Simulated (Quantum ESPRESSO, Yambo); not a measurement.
# A GW chain in Yambo: WO2 (2H monolayer), part 2 of 2

How does a plane-wave GW calculation on WO2 (2H monolayer) run from the first input to the gap?

Quantum ESPRESSO 7.5 and Yambo 5.3.0; PBE and many-body steps on it, plane waves. Known limits of the many-body steps: not at the basis limit.

So far. Step 3 (Bands along the symmetry lines): The gap is 1.350 eV, as in the run before at this level. Step 4 (Empty states on the mesh, 9×9×1 mesh, 190 bands): On this mesh the gap is 1.350 eV.

## Step 5: Conversion and set-up

This step: Yambo 5.3.0; conversion and set-up on PBE with spin-orbit coupling, plane waves, norm-conserving pseudopotentials.

The states are converted to the many-body program's format and the q mesh is built.

Launch:

```bash
$ (cd o/x.save; p2y > p2y.log; mv SAVE ../..); yambo > setup.log
```

What it wrote:

```text
 Yambo, version 5.3.0

 [02] CORE Variables Setup
 =========================

  [02.01] Unit cells
  ==================

  Cell kind             :  HCP
  Atoms in the cell     :  W  O
  number of W  atoms    :  1
  number of O  atoms    :  2

  List of atomic masses
  Mass of W     :  183.8400
  Mass of O     :  15.99900

  List of atomic coordinates    : [cc]
  W1       : -0.26776E-09   3.0918       14.173      order 1
  O1       :   2.67762   1.54592  16.50579  order 2
  O2       :   2.67762   1.54592  11.84010  order 3

  Alat factors          :   5.35524   4.63777  28.34589 [a.u.]
  Direct lattice volume :  704.0084 [a.u.]
  Direct lattice vectors:  A[ 1 ]  A[ 2 ]  A[ 3 ]
   A[ 1 ]:  1.000000 -0.000000  0.000000  [iru]
   5.355235 -0.000000  0.000000  [cc]
   A[ 2 ]: -0.500000  1.000000  0.000000  [iru]
  -2.677618  4.637770  0.000000  [cc]
   A[ 3 ]:  0.000000  0.000000  1.000000  [iru]
    0.00000   0.00000  28.34589  [cc]

  Recip. lattice volume :  0.352340 [a.u.]
  Recip. lattice vectors:  B[ 1 ]  B[ 2 ]  B[ 3 ]
   B[ 1 ]:  1.000000  0.500000  0.000000  [iku]
   1.173279  0.677393 -0.000000  [cc]
   B[ 2 ]:  0.000000  1.000000  0.000000  [iku]
   0.000000  1.354786 -0.000000  [cc]
   B[ 3 ]:  0.000000  0.000000  1.000000  [iku]
  -0.000000 -0.000000  0.221661  [cc]

  [02.02] Symmetries
  ==================

  Inversion symmetry    : yes
  Spatial inversion     : no
  Inversion index       :  13
  K-space Time-reversal : yes
  Magnetic symmetries   : no
  Time-reversal derived K-space symmetries:  13  24
  Group table correct   : yes
  Symmetries units      :  [cc]

   [S  1]:   1.0000       0.0000       0.0000     -0.22138E-16   1.0000       0.0000       0.0000       0.0000       1.0000
   [S  2]:  -1.0000       0.0000       0.0000      0.40516E-15   1.0000       0.0000       0.0000       0.0000      -1.0000
   [S  3]: -0.500000  0.866025  0.000000 -0.866025 -0.500000  0.000000  0.000000  0.000000  1.000000
[...]
[S  9]: -0.500000 -0.866025  0.000000  0.866025 -0.500000  0.000000  0.000000  0.000000 -1.000000
   [S 10]: -0.500000  0.866025  0.000000 -0.866025 -0.500000  0.000000  0.000000  0.000000 -1.000000
     [... 12 further rows ...]
   [S*23]: -0.500000 -0.866025 -0.000000 -0.866025  0.500000 -0.000000 -0.000000 -0.000000 -1.000000
   [S*24]: -0.500000  0.866025 -0.000000  0.866025  0.500000 -0.000000 -0.000000 -0.000000 -1.000000

  [02.03] Reciprocal space
  ========================

  nG shells         :  2907
  nG charge         :   58047
  nG WFs            :   9207
  nC WFs            :   7299
  G-vecs. in first 80 shells:  [ Number ]
    1   3   5   7   9  11  13  19  31
    43   55   57   69   81   83   95   97  109
   111  123  129  141  153  165  167  179  191
[...]
751   775   787   793   805   817   829   853
  ...
  Shell energy in first 80 shells:  [ mHa ]
[...]
WF components:   7269
  K [ 3]         [rlu]:  0.000000  0.222222  0.000000
         WF components:   7249
[...]
K [ 8]         [rlu]:  0.111111  0.333333  0.000000
[...]
K [ 9]         [rlu]:  0.111111  0.444444  0.000000
[...]
K [10]         [rlu]:  0.222222  0.222222  0.000000
[...]
K [11]         [rlu]:  0.222222  0.333333  0.000000
         WF components:   7282
  K [12]         [rlu]:  0.333333  0.333333  0.000000
         WF components:   7299

  [02.05] Energies & Occupations
  ==============================

  [X] === General ===
  [X] Electronic Temperature                        :  0.000000  0.000000 [eV K]
  [X] Bosonic    Temperature                        :  0.000000  0.000000 [eV K]
  [X] Finite Temperature mode                       : no
  [X] El. density                                   :  0.24923E+24 [cm-3]
  [X] Fermi Level                                   :  0.042191 [eV]

  [X] === Gaps and Widths ===
  [X] Conduction Band Min                           :  1.350412 [eV]
  [X] Valence Band Max                              :  0.000000 [eV]
  [X] Filled Bands                                  :  26
  [X] Empty Bands                                   :   27  190
  [X] Direct Gap                                    :  1.690366 [eV]
  [X] Direct Gap localized at k                     :  1
  [X] Indirect Gap                                  :  1.350412 [eV]
  [X] Indirect Gap between kpts                     :   1  12
  [X] Last valence band width                       :  2.082120 [eV]
  [X] 1st conduction band width                     :  1.575884 [eV]

  E @ K [ 1]:  [eV]
  -75.33235 -75.33235 -46.57069 -46.57069 -36.95977 -36.95977 -36.47112 -36.47112
[...]
occ @ K [ 1]
[...]
E @ K [ 2]:  [eV]
[...]
occ @ K [ 2]
[...]
E @ K [ 3]:  [eV]
[...]
occ @ K [ 3]
[...]
E @ K [ 8]:  [eV]
[...]
occ @ K [ 8]
[...]
E @ K [ 9]:  [eV]
[...]
occ @ K [ 9]
[...]
E @ K [10]:  [eV]
[...]
occ @ K [10]
[...]
E @ K [11]:  [eV]
[...]
occ @ K [11]
[...]
E @ K [12]:  [eV]
[...]
occ @ K [12]
[...]
0.000000  0.000000  0.000000  0.000000  0.000000  0.000000  0.000000  0.000000
   0.000000  0.000000  0.000000  0.000000  0.000000  0.000000  0.000000  0.000000

 [03] Transferred momenta grid and indexing
 ==========================================

 IBZ Q-points                                      :  12
 BZ  Q-points                                      :   81

 K/Q-points units:
 rlu = crystal or reduced units; cc = cartesian coordinates; iku = interal k-units

 Q [ 1]         [rlu]:  0.000000  0.000000  0.000000
 Q [ 2]         [rlu]: -0.28403E-17  0.11111       0.0000
 Q [ 3]         [rlu]: -0.56806E-17  0.22222       0.0000
[...]
Q [ 8]         [rlu]:  0.111111  0.333333  0.000000
 Q [ 9]         [rlu]:  0.111111  0.444444  0.000000
 Q [10]         [rlu]:  0.222222  0.222222  0.000000
 Q [11]         [rlu]:  0.222222  0.333333  0.000000
 Q [12]         [rlu]:  0.333333  0.333333  0.000000

  [03.01] X indexes
  =================

   [03.01.01] Sigma indexes
   ========================

 [06] Game Over & Game summary
```

## Step 6: Screening and self-energy, 9×9×1 mesh, 190 bands, screening to 142.9 eV

G0W0 replaces the xc potential by the self-energy, built once from these orbitals. Only a window of levels is corrected, while the sums run over the empty bands that the input names.

This step: G0W0 on PBE with spin-orbit coupling, plane waves, norm-conserving pseudopotentials.

The input, gw3.in:

```
HF_and_locXC
gw0
dyson
ppa
em1d
rim_cut
rim_w
RandQpts= 3000000
RandGvec= 100 RL
CUTGeo= "slab z"
RandGvecW= 9 RL
EXXRLvcs= 72 Ry
VXCRLvcs= 288 Ry
Chimod= "HARTREE"
% BndsRnXp
 1 | 190 |
%
NGsBlkXp= 10.5 Ry
% LongDrXp
 1 | 1 | 0 |
%
% GbndRnge
 1 | 190 |
%
DysSolver= "n"
ExtendOut
PPAPntXp= 27.21138 eV
% QPkrange
 1 | 1 | 23 | 30 |
 12 | 12 | 23 | 30 |
%
```

Launch:

```bash
$ OMP_NUM_THREADS=1 mpirun -n 4 yambo -F gw3.in -J gw3 -C gw3 > gw3.log
```

What it wrote:

```text
 Yambo, version 5.3.0

 [02] CORE Variables Setup
 =========================

  [... cell, symmetries and grids as in the set-up ...]

  [02.05] Energies & Occupations
  ==============================

  [X] === General ===
  [X] Electronic Temperature                        :  0.000000  0.000000 [eV K]
  [X] Bosonic    Temperature                        :  0.000000  0.000000 [eV K]
  [X] Finite Temperature mode                       : no
  [X] El. density                                   :  0.24923E+24 [cm-3]
  [X] Fermi Level                                   :  0.042191 [eV]

  [X] === Gaps and Widths ===
  [X] Conduction Band Min                           :  1.350412 [eV]
  [X] Valence Band Max                              :  0.000000 [eV]
  [X] Filled Bands                                  :  26
  [X] Empty Bands                                   :   27  190
  [X] Direct Gap                                    :  1.690366 [eV]
  [X] Direct Gap localized at k                     :  1
  [X] Indirect Gap                                  :  1.350412 [eV]
  [X] Indirect Gap between kpts                     :   1  12
  [X] Last valence band width                       :  2.082120 [eV]
  [X] 1st conduction band width                     :  1.575884 [eV]

 [03] Transferred momenta grid and indexing
 ==========================================

 IBZ Q-points                                      :  12
 BZ  Q-points                                      :   81

 K/Q-points units:
 rlu = crystal or reduced units; cc = cartesian coordinates; iku = interal k-units

 Q [ 1]         [rlu]:  0.000000  0.000000  0.000000
 Q [ 2]         [rlu]: -0.28403E-17  0.11111       0.0000
 Q [ 3]         [rlu]: -0.56806E-17  0.22222       0.0000
 Q [ 4]         [rlu]: -0.85209E-17  0.33333       0.0000
 Q [ 5]         [rlu]: -0.11361E-16  0.44444       0.0000
 Q [ 6]         [rlu]:  0.111111  0.111111  0.000000
 Q [ 7]         [rlu]:  0.111111  0.222222  0.000000
 Q [ 8]         [rlu]:  0.111111  0.333333  0.000000
 Q [ 9]         [rlu]:  0.111111  0.444444  0.000000
 Q [10]         [rlu]:  0.222222  0.222222  0.000000
 Q [11]         [rlu]:  0.222222  0.333333  0.000000
 Q [12]         [rlu]:  0.333333  0.333333  0.000000

 [04] Coloumb potential Random Integration (RIM)
 ===============================================

 Performing RIM of v_slab

  [04.01] RIM initialization
  ==========================

  * Diagonal components only detected *

  8 x (sBL volume)        :  0.034799 [a.u.]
  sBZ random points       :  3000000
  Points outside the sBZ  :  24000829
  RL volume               :  0.352340 [a.u.]
  Integrated volume       :  0.352328 [a.u.]

  [04.02] RIM integrals
  =====================

  Gamma point sphere radius             :  0.035345 [a.u.]
  Points outside the sphere             :  2398884
  [Int_sBZ(q=0) 1/q^2]*(Vol_sBZ)^(-1/3) =:  7.418172
                                 should be <:  7.795600

  Summary of Coulomb integrals for non-metallic bands |Q|[au] RIM/Bare

  Q [1] 0.100000E-4 0.951585 * Q [2] 0.150532 0.967599
  Q [6] 0.260729 1.014931 * Q [3] 0.301064 1.017546
  Q [7] 0.398270 1.015770 * Q [4] 0.451595 1.013631
  Q [10] 0.521457 1.010901 * Q [8] 0.542750 1.010222
  Q [5] 0.602127 1.008515 * Q [11] 0.656153 1.007207
  Q [9] 0.689823 1.006561 * Q [12] 0.782186 1.005092
  Non-periodic chartesian directions : none
  Optical renormalization            :  28.34589 [au]
  Polarizability dimension           : length

 [05] Coloumb potential CutOffslab
 =================================

 Cut directionsZ
 Slab Cutoff:Z
 Symmetry test passed : yes

 [06] Dipoles
 ============

  [06.01] Setup: observables and procedures
  =========================================

  [WARNING] [x,Vnl] slows the Dipoles computation. To neglect it rename the ns.kb_pp file

 [07] Dynamic Dielectric Matrix (PPA)
 ====================================

 [WR./gw3//ndb.pp]---------------------------------------------------------------
  Brillouin Zone Q/K grids (IBZ/BZ)                :   12   81   12   81
  RL vectors                                       :   9221 [WF]
  Coulomb cutoff potential                         : slab z
  Electronic Temperature                           :  0.000000 [K]
  Bosonic    Temperature                           :  0.000000 [K]
  PPA    diel. fun.  energies                      : Perdew, Burke & Ernzerhof(X)+Perdew, Burke & Ernzerhof(C)
  wavefunctions                                    : Perdew, Burke & Ernzerhof(X)+Perdew, Burke & Ernzerhof(C)
  Global Gauge                                     : length
  X matrix size                                    :   395
  X band range                                     :    1  190
  X e/h energy range                               : -1.000000 -1.000000 [eV]
  X Time ordering                                  : R
  X Hxc Kernel                                     : HARTREE
  X Drude frequency                                :  0.000000  0.000000
  X poles                                          :  100.0000 [o/o]
  RL vectors in the sum                            :   9221
  [r,Vnl] included                                 : yes
  Field direction                                  :  0.707107E-5  0.707107E-5   0.00000
  BZ energy Double Grid                            : no
  BZ energy DbGd points                            : 0
  BZ Q point size factor                           : -1.000000
  X Optical Averaged directions                    : none

 [08] Local Exchange-Correlation + Non-Local Fock
 ================================================

 [VXC] Plane waves :   58047
 [EXS] Plane waves :   7295

 QP @ state[ 1 ] K range:  1  1
 QP @ state[ 1 ] b range:  23  30
 QP @ state[ 2 ] K range:  12  12
 QP @ state[ 2 ] b range:  23  30

 [xc] Functional : Perdew, Burke & Ernzerhof(X)+Perdew, Burke & Ernzerhof(C)
 [xc] LIBXC used to calculate xc functional
  PP Number of Atomic Species                      :  2
  NLCC RL compoments                               :   58047
  PP Number of Atomic Species                      :  2
  NLCC RL compoments                               :   58047

 [xc] E_xc :  -14.65526 [Ha]
      E_xc :  -29.31051 [Ry]

  Local XC kind (lXC) : Perdew, Burke & Ernzerhof(X)+Perdew, Burke & Ernzerhof(C)
  Non-Local XC kind (nlXC) : Hartree-Fock

  Corrections @ K [1] :  [eV]
 <23|nlXC|23> = -24.14956 -0.66200E-17 <23|lXC|23> = -18.78812  0.37763E-15
 <24|nlXC|24> = -24.14956 -0.67571E-17 <24|lXC|24> = -18.78812 -0.37763E-15
 <25|nlXC|25> = -19.12356  0.66018E-17 <25|lXC|25> = -17.95988  0.000000
 <26|nlXC|26> = -19.12356  0.42836E-17 <26|lXC|26> = -17.95987  0.47204E-16
 <27|nlXC|27> = -15.45347 -0.16258E-17 <27|lXC|27> = -19.68622 -0.19638E-16
 <28|nlXC|28> = -15.45347  0.64746E-17 <28|lXC|28> = -19.68623  0.16595E-17
 <29|nlXC|29> = -14.63280 -0.19752E-17 <29|lXC|29> = -19.28623 -0.18439E-16
 <30|nlXC|30> = -14.63280  0.97927E-18 <30|lXC|30> = -19.28623  0.25077E-16

  Corrections @ K [12] :  [eV]
 <23|nlXC|23> = -25.20023  0.14574E-16 <23|lXC|23> = -19.64601  0.000000
 <24|nlXC|24> = -25.20884  0.12923E-16 <24|lXC|24> = -19.65513 -0.56645E-15
 <25|nlXC|25> = -18.92092 -0.69079E-17 <25|lXC|25> = -17.52464 -0.28323E-15
 <26|nlXC|26> = -18.48007 -0.16199E-16 <26|lXC|26> = -17.29728 -0.94408E-16
 <27|nlXC|27> = -13.31293 -0.40540E-17 <27|lXC|27> = -17.79177  0.000000
 <28|nlXC|28> = -13.17343 -0.78831E-18 <28|lXC|28> = -17.75682 -0.75527E-15
 <29|nlXC|29> = -13.79638 -0.74584E-18 <29|lXC|29> = -19.91941 -0.47204E-16
 <30|nlXC|30> = -12.37753  0.45612E-18 <30|lXC|30> = -19.35442 -0.18882E-15

  [08.01] Hartree-Fock occupations report
  =======================================

  [Hartree-Fock] === General ===
  [Hartree-Fock] Electronic Temperature             :  0.000000  0.000000 [eV K]
  [Hartree-Fock] Bosonic    Temperature             :  0.000000  0.000000 [eV K]
  [Hartree-Fock] Finite Temperature mode            : no
  [Hartree-Fock] El. density                        :  0.24923E+24 [cm-3]
  [Hartree-Fock] Fermi Level                        :  0.042191 [eV]

  [Hartree-Fock] === Gaps and Widths ===
  [Hartree-Fock] Conduction Band Min                :  1.816066 [eV]
  [Hartree-Fock] Valence Band Max                   : -0.412930 [eV]
  [Hartree-Fock] Filled Bands                       :  26
  [Hartree-Fock] Empty Bands                        :   27  190
  [Hartree-Fock] Direct Gap                         :  2.228996 [eV]
  [Hartree-Fock] Direct Gap localized at k          :  2
  [Hartree-Fock] Indirect Gap                       :  2.228996 [eV]
  [Hartree-Fock] Indirect Gap between kpts          :  2  2
  [Hartree-Fock] Last valence band width            :  2.149832 [eV]
  [Hartree-Fock] 1st conduction band width          :  4.107053 [eV]

 [09] Dyson equation: Newton solver
 ==================================

  [09.01] RIM-W interpolation
  ===========================

  [WARNING] RIM-W works only for 2D semiconductors with slab cutoff
  Found compatible q grid: 2D
  q_min[ 1 ]:  0.11111      0.10465E-11   0.0000     [rlu]
   0.111111  0.055556  0.000000 [iku]
  q_min[ 2 ]:  0.28403E-17  0.11111       0.0000     [rlu]
   0.28403E-17  0.11111       0.0000     [iku]
  G-vectors :   9
  G-vectors loaded:   63
  Number of interpolated frequencies:  2

  Evaluating coefficients q = 0
  Evaluating coefficients q = 0

  [09.02] RIM-W integrals
  =======================

  8 x (sBL volume)        :  0.034799 [a.u.]
  sBZ random points       :  3000000
  Points outside the sBZ  :  24000829
  RL volume               :  0.352340 [a.u.]
  Integrated volume       :  0.352328 [a.u.]

  [09.03] RIM integrals
  =====================

  Comparison between head Wc = W - v averages: < Wc > [au] RIM-W/RIM

   < -Wc [Q = 1] > 0.264717E-1 0.289365E-4 * < -Wc [Q = 2] > 0.004826 0.004677
   < -Wc [Q = 3] > 0.932210E-3 0.914877E-3 * < -Wc [Q = 4] > 0.323743E-3 0.320341E-3
   < -Wc [Q = 5] > 0.148260E-3 0.147280E-3 * < -Wc [Q = 6] > 0.001340 0.001310
   < -Wc [Q = 7] > 0.452145E-3 0.446672E-3 * < -Wc [Q = 8] > 0.197511E-3 0.196100E-3
   < -Wc [Q = 9] > 0.101555E-3 0.101075E-3 * < -Wc [Q = 10] > 0.220651E-3 0.219055E-3
   < -Wc [Q = 11] > 0.117292E-3 0.116740E-3 * < -Wc [Q = 12] > 0.710432E-4 0.708055E-4

  Comparison between head Wc = W - v averages: < Wc > [au] RIM-W/RIM

   < -Wc [G = 1,G`=0] > 0.264717E-1 0.289365E-4 * < -Wc [G = 2,G`=0] >-0.001677 0.000000
   < -Wc [G = 3,G`=0] >-0.001677 0.000000 * < -Wc [G = 4,G`=0] > 0.763365E-4  0.00000
   < -Wc [G = 5,G`=0] > 0.763365E-4  0.00000 * < -Wc [G = 6,G`=0] > 0.265790E-4  0.00000
   < -Wc [G = 7,G`=0] > 0.265790E-4  0.00000 * < -Wc [G = 8,G`=0] >-0.154049E-4  0.00000
   < -Wc [G = 9,G`=0] >-0.154049E-4  0.00000

 [10] G0W0 (W PPA)
 =================

 [  GW  ] Bands range     :    1  190
 [GW/PPA] G damping       :  0.100000 [eV]

 QP @ state[ 1 ] K range:  1  1
 QP @ state[ 1 ] b range:  23  30
 QP @ state[ 2 ] K range:  12  12
 QP @ state[ 2 ] b range:  23  30

  Sc/G bands                                       :    1  190
  Sc/G damping                                     :  0.100000 ev
  Sc bands terminator                              : no
  Sx RL components                                 :   7295

  QP @ state[ 1 ] K range                          :  1  1
  QP @ state[ 1 ] b range                          :  23  30
  QP @ state[ 2 ] K range                          :  12  12
  QP @ state[ 2 ] b range                          :  23  30
  GF energies kind                                 : Perdew, Burke & Ernzerhof(X)+Perdew, Burke & Ernzerhof(C)
  GF WF`s kind                                     : Perdew, Burke & Ernzerhof(X)+Perdew, Burke & Ernzerhof(C)
  Xs energies kind                                 : Perdew, Burke & Ernzerhof(X)+Perdew, Burke & Ernzerhof(C)
  Xs WF`s kind                                     : Perdew, Burke & Ernzerhof(X)+Perdew, Burke & Ernzerhof(C)

 [14] Game Over & Game summary
```

Numbers from this step:

| Property | Result |
| --- | --- |
| G0W0 gap on the points computed | 2.657 eV |
| starting gap on the mesh | 1.350 eV |
| k of the valence top | 0, 0, 0 |
| k of the conduction bottom | 0.3333, 0.3333, 0 |
| least direct G0W0 gap on the computed points | 3.134 eV |
| Z at the valence top | 0.7778 |
| Z at the conduction bottom | 0.7853 |

The gap on the mesh goes from 1.35 eV to 2.66 eV, a correction of +1.31 eV.

Limits: finite bands, cutoff and mesh. v1 is the top filled band, c1 the lowest empty one. Levels before and after the correction, in eV, zero at the valence-band top of each column:

```
           conduction bottom  valence top
Kohn-Sham               1.35         0.00
     G0W0               2.66         0.00
```

```
                        level  energy (eV)
Kohn-Sham                Γ v3       -3.523
Kohn-Sham             Γ v2-v1        0.000
Kohn-Sham             Γ c1-c2        1.690
Kohn-Sham                Γ c3        2.118
Kohn-Sham  (0.333 0.333 0) v3       -3.862
Kohn-Sham  (0.333 0.333 0) v2       -1.775
Kohn-Sham  (0.333 0.333 0) v1       -1.380
Kohn-Sham  (0.333 0.333 0) c1        1.350
Kohn-Sham  (0.333 0.333 0) c2        1.371
Kohn-Sham  (0.333 0.333 0) c3        4.128
     G0W0                Γ v3       -3.969
     G0W0             Γ v2-v1        0.000
     G0W0             Γ c1-c2        3.134
     G0W0                Γ c3        3.570
     G0W0  (0.333 0.333 0) v3       -4.259
     G0W0  (0.333 0.333 0) v2       -1.839
     G0W0  (0.333 0.333 0) v1       -1.456
     G0W0  (0.333 0.333 0) c1        2.657
     G0W0  (0.333 0.333 0) c2        2.684
     G0W0  (0.333 0.333 0) c3        5.768
```

## Step 7: Where the time went

Times are wall times on the hardware named with each run, good to a factor of about two.

```
                          step    time  memory (GiB)
                  ground state    57 s          0.79
bands along the symmetry lines    29 s          0.51
      empty states on the mesh   2 min           1.2
```

## Step 8: Results

```
PBE gap              : 1.35 eV, indirect
G0W0 gap on the mesh : 2.66 eV
GW settings          : 9×9×1 mesh, 190 bands, screening to 142.9 eV, Godby-Needs plasmon pole
known limits         : not at the basis limit
```

What this shows: G0W0 moves the gap on the mesh from 1.35 eV to 2.66 eV (+1.31 eV), with Z of 0.78 and 0.79 at the edges. Only 2 of the mesh's irreducible points were corrected, so a valley elsewhere could overtake. The dearest step here is «screening and self-energy». Bands and cutoff are finite, so the gap is not at the basis limit. The miss can reach some tenths of an eV and take either sign; the mesh is an error of its own. In the G0W0 run levels were corrected at 2 k points alone, so a gap called «on the mesh» is the least over those, and an edge elsewhere would be missed.

[Paths, hosts, dates, memory and timing lines, banners, echoed tables and standing remarks are left out of the program output.]

[Logs are printed without paths, hosts, clocks, repeated set-up lines and the standing remarks that a program may print on its own settings, such as how far it seeks lower states.]

[Runs of the session that timed out or met a known fault of the program may be left out.]

[Hosts, paths, dates, database ids (printed as entryN), source tags and the programs' standing remarks are cut or masked in the printed files.]
